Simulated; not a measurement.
# Dielectric response of Li2S (111) films, part 5 of 5

Wanted: ε of antifluorite Li2S (111) by finite fields on slabs, and the band edges against the vacuum where run.

Plane-wave DFT, PBE, built-in PAW (set soft_1); PAW set soft_1 (the session's first sound run).

So far. Step 27 (The bulk with HSE06): The gap is 4.34 eV. Step 28 (Band edges against the vacuum, levels HSE06): The program warns that the averaged potential varies by 0.03 eV in the slab's middle, which these edges carry as an error.

### Step 29. A changed input

This step: plane-wave DFT, PBE, built-in PAW (set soft_1).

System of this step: Li2S (111), 2 units. The cell holds 6 atoms: 4 Li and 2 S. Its edges and angles: a = 4.045 Å, b = 4.045 Å, c = 22.954 Å, α = 90.0°, β = 90.0°, γ = 120.0°. It derives from Li2S (antifluorite Li2S). Vacuum lies along c.

An input spoilt on purpose, to show how the run answers: it repeats the earlier run at 0.05 V/Å, 2 units with efield.amplitude from 0.05 to 3.0, and scf.max_iter set to 60.

The input, input.yaml:

```yaml
crystal:
  lattice:
    - [4.0446507879, -2.9e-09, 0.0]
    - [-2.0223253915, 3.5027703332, 0.0]
    - [0.0, 0.0, 22.9536653096]
  atoms:
    - { symbol: Li, position: [0.6666666667, 0.3333333333, 0.3996419068] }
    - { symbol: S, position: [0.3333333333, 0.6666666667, 0.4271863188] }
    - { symbol: Li, position: [0.0, 0.0, 0.4652998619] }
    - { symbol: Li, position: [0.3333333333, 0.6666666667, 0.5347001493] }
    - { symbol: S, position: [0.0, 0.0, 0.5728136639] }
    - { symbol: Li, position: [0.6666666667, 0.3333333333, 0.6003580992] }
kpoints:
  mp_grid: { grid: [6, 6, 1] }
hamiltonian:
  xc: pbe
  pseudopotentials: { kind: paw, paw: { folder: soft_1 } }
scf:
  occupations: { method: fixed }
  convergence: { dr2_threshold: 1.0e-10 }
  max_iter: 60
efield:
  axis: 3
  dipole_correction: true
  ramp_position: 0.97
  ramp_width: 0.06
  amplitude: 3.0
output:
  write_potential: true
  write_density: true
  volumetric_format: npy
```

Run with:

```bash
dft run input.yaml --threads 4 --pin off --max-ram 8192MiB --backend cpu --events-out ev --progress --plain --runs-dir out
```

Numbers of over 12 decimals in the logs are rounded to 6 here.

What it wrote:

```text
[...]
Crystal: 6 atoms, lattice volume = 325.196 Å³
Basis set: ecut = 420 eV, 6353 PW (Γ)
Bands: 18, of which v1, the nominal top of the filled ones, is band 12 counted from 1 (11 counted from 0)
Symmetry: 6 space group operations
k-points: 7 of 36 (time reversal used)
[...]
SCF iter   1: F=—  HF=-2635.581093 eV  |F-HF|=—  |Δ(HF+E_count)|=         —  Δρ=2.11e-2  dr2=7.80e0  ethr=3.10e-3  p=2.006 e·Å  D=1.12e0 V/Å  ΔV_dip=-25.62 eV  dr2_dipole=1.04e0  V_vac-E_F(+/−)=30.69/7.64 eV  ⟨swp⟩=8.7  Hψ=818  notcnv=0  defer=26
[...]
SCF iter  37: F=-2632.576410 eV  HF=-2632.576410 eV  |F-HF|=4.00e-11  |Δ(HF+E_count)|=  5.23e-11  Δρ=1.11e-7  dr2=5.50e-11  ethr=1.00e-12  p=1.579 e·Å  D=8.79e-1 V/Å  ΔV_dip=-20.17 eV  dr2_dipole=4.21e-13  V_vac-E_F(+/−)=27.05/-1.00 eV  ⟨swp⟩=22.1  Hψ=1267  notcnv=0
WARN: efield: at this solve's end the planar-averaged density reaches 3.35e-3 e/Å³ inside the ramp window [0.9264, 0.2484] (bound 1e-5 e/Å³); the window's nearer edge stands 3.47 Å from this solve's nearest atom along the axis. Its free energy, forces, stress, dipole, levels and responses can be off, and this figure does not tell by how much. The cell may have no vacuum along `efield.axis`. A short vacuum, a low `basis.ecutwfc` or `basis.ecutrho_ratio` and negative occupations (`scf.occupations.method`) can put density there. See the manual's quickstart, § The vacuum guard
WARN: a fill by count may have filled part of one level: at k-index 0 the highest filled band, -3.795266 eV, and the lowest empty band, -3.795266 eV, stand 2.309e-14 eV apart, within the solve's uncertainty, 1.000e-5 eV. If they are one level, whatever splits it, however little, can move the result. A smearing (`scf.occupations.method` with a `width`) well over the split that the run's distortions make, where the dec [...]
SCF 1 converged in 37 iterations: F = -2632.576410 eV  dr2 = 5.50e-11
[...]
SCF converged after 37 iterations
[...]
Free energy (F): -2632.576410 eV
[...]
Internal energy: -2632.576410 eV  (E = F + TS)
E sigma→0 (E₀):  -2632.576410 eV
Fermi energy:    -3.795266 eV
Dipole field:    D = 0.878764 V/Å  (p = 1.579267 e·Å, saw-weighted, corrected)
Work function:   not extracted (applied field tilts the vacuum); planar V_es + V_field profile in the machine report
[...]
Vacuum region:   at the solve's end the planar-averaged density reaches 3.35e-3 e/Å³ inside the ramp window [0.9264, 0.2484] (bound 1e-5 e/Å³)
[...]
--- Band table (eV; the first three rows and the last of 7) ---
  k-point 0: bands = [... 8 lower, -5.0957, -4.6556, -4.0158, -3.7953, -3.7953, -0.6066, 0.8553, 1.7156, ... 2 higher]
  k-point 1: bands = [... 8 lower, -5.3188, -4.4827, -4.3814, -3.9967, -3.7998, -0.2877, 1.0543, 1.7133, ... 2 higher]
  k-point 2: bands = [... 8 lower, -5.6945, -5.3109, -4.3452, -4.2607, -2.9779, -0.0807, 0.5844, 1.2438, ... 2 higher]
  k-point 6: bands = [... 8 lower, -5.8352, -5.3135, -5.2355, -4.2521, -0.8162, -0.4161, -0.2324, 0.9593, ... 2 higher]
```

It took 2.2 s on 4 threads of Intel Xeon Platinum 8559C (Emerald Rapids), shared host; peak memory 0.51 GiB; 7.8 s of CPU time.

```
                     quantity  this run  earlier run  difference
dipole along the normal (e·Å)     1.579      0.02152         1.6
```

The applied field differs between the two, so the dipoles differ in any case.

In so strong a field the program warns of density in the ramp of the sawtooth; these numbers are not the system's.

### Step 30. The same run with other settings: basis.ecutrho_ratio = 9 and accuracy = "medium"

Another changed input: it repeats the earlier run at 0.05 V/Å, 2 units with basis.ecutrho_ratio to 9 and accuracy to medium.

input.yaml, as its differences from that of step 29:

```diff
@@ -20,3 +20,2 @@
   convergence: { dr2_threshold: 1.0e-10 }
-  max_iter: 60
 efield:
@@ -26,3 +25,3 @@
   ramp_width: 0.06
-  amplitude: 3.0
+  amplitude: 0.05
 output:
@@ -31 +30,4 @@
   volumetric_format: npy
+basis:
+  ecutrho_ratio: 9
+accuracy: medium
```

What it wrote:

```text
[...]
Crystal: 6 atoms, lattice volume = 325.196 Å³
Basis set: ecut = 420 eV, 6353 PW (Γ)
Bands: 18, of which v1, the nominal top of the filled ones, is band 12 counted from 1 (11 counted from 0)
Symmetry: 6 space group operations
k-points: 7 of 36 (time reversal used)
[...]
SCF iter   1: F=—  HF=-2632.176613 eV  |F-HF|=—  |Δ(HF+E_count)|=         —  Δρ=2.01e-2  dr2=4.86e0  ethr=3.10e-3  p=0.029 e·Å  D=1.59e-2 V/Å  ΔV_dip=-0.36 eV  dr2_dipole=1.58e-4  V_vac-E_F(+/−)=10.64/9.96 eV  ⟨swp⟩=6.4  Hψ=700  notcnv=0  defer=22
[...]
SCF iter  12: F=-2630.425569 eV  HF=-2630.425569 eV  |F-HF|=3.64e-12  |Δ(HF+E_count)|=  3.68e-10  Δρ=7.33e-8  dr2=1.69e-11  ethr=1.00e-12  p=0.022 e·Å  D=1.20e-2 V/Å  ΔV_dip=-0.27 eV  dr2_dipole=4.21e-14  V_vac-E_F(+/−)=5.15/4.38 eV  ⟨swp⟩=14.3  Hψ=771  notcnv=0
SCF 1 converged in 12 iterations: F = -2630.425569 eV  dr2 = 1.69e-11
[...]
SCF converged after 12 iterations
[...]
Free energy (F): -2630.425569 eV
[...]
Internal energy: -2630.425569 eV  (E = F + TS)
E sigma→0 (E₀):  -2630.425569 eV
Fermi energy:    -2.775213 eV
Dipole field:    D = 0.011975 V/Å  (p = 0.021521 e·Å, saw-weighted, corrected)
Work function:   not extracted (applied field tilts the vacuum); planar V_es + V_field profile in the machine report
[...]
--- Band table (eV; the first three rows and the last of 7) ---
  k-point 0: bands = [... 8 lower, -3.0164, -3.0164, -2.7752, -2.7752, 0.7842, 1.2690, 2.0045, 2.5851, ... 2 higher]
  k-point 1: bands = [... 8 lower, -3.3925, -3.2786, -3.1658, -2.9458, 1.1790, 1.4963, 2.3606, 2.8061, ... 2 higher]
  k-point 2: bands = [... 8 lower, -4.0135, -3.6911, -3.2689, -3.1288, 1.5986, 2.1313, 2.4428, 3.2832, ... 2 higher]
  k-point 6: bands = [... 8 lower, -4.6077, -4.1121, -3.4274, -3.3912, 2.1815, 3.5140, 3.5686, 3.6135, ... 2 higher]
```

Run time: 1.6 s. Hardware: 4 threads; peak memory 0.72 GiB; 5.2 s of CPU time.

Numbers from this step:

| Quantity | Value |
| --- | --- |
| gap on the k-mesh | 3.559 eV |
| dipole along the normal | 0.02152 e·Å |

```
                     quantity  this run  earlier run  difference
dipole along the normal (e·Å)   0.02152      0.02152     -6.3e-7
       gap on the k-mesh (eV)     3.559        3.560     -5.6e-4
```

Nothing in the table moves by 0.01 in its unit (for the dipole 0.5 % and 5e-5 e·Å).

### Step 31. Outcome

```json
{
 "electronic ε from the thickness series": "3.87",
 "static ε from the thickness series": "7.75",
 "local electronic ε, middle of 5 units": "3.87",
 "ionisation energy, levels by PBE": "4.66 eV",
 "electron affinity, levels by PBE": "1.26 eV",
 "ionisation energy, levels by HSE06": "5.37 eV",
 "electron affinity, levels by HSE06": "1.02 eV"
}
```

The films give an electronic ε of 3.87 and a static ε of 7.75. The slope of the series and the field inside the thickest film give 3.87 and 3.87, in agreement. Ions raise ε from 3.87 to 7.75. HSE06 levels deepen the valence edge by 0.71 eV on the same PBE surface dipole. The alignment warns that the averaged potential still varies by 0.03 eV in the slab's middle, which the band edges carry as an error. The in-plane lattice constants are held at typed bulk values. Semilocal functionals tend to overestimate the electronic ε a little.

[Logs are printed without paths, hosts, clocks, repeated set-up lines and the standing remarks that a program may print on its own settings, such as how far it seeks lower states.]

[Hosts, paths, dates, database ids (printed as entryN), source tags and the programs' standing remarks are cut or masked in the printed files.]

[Maps of the electrostatic potential energy from the program leave out the sawtooth potential of an applied field or a dipole correction, so their vacuum need not be flat; planar profiles and work functions include it.]
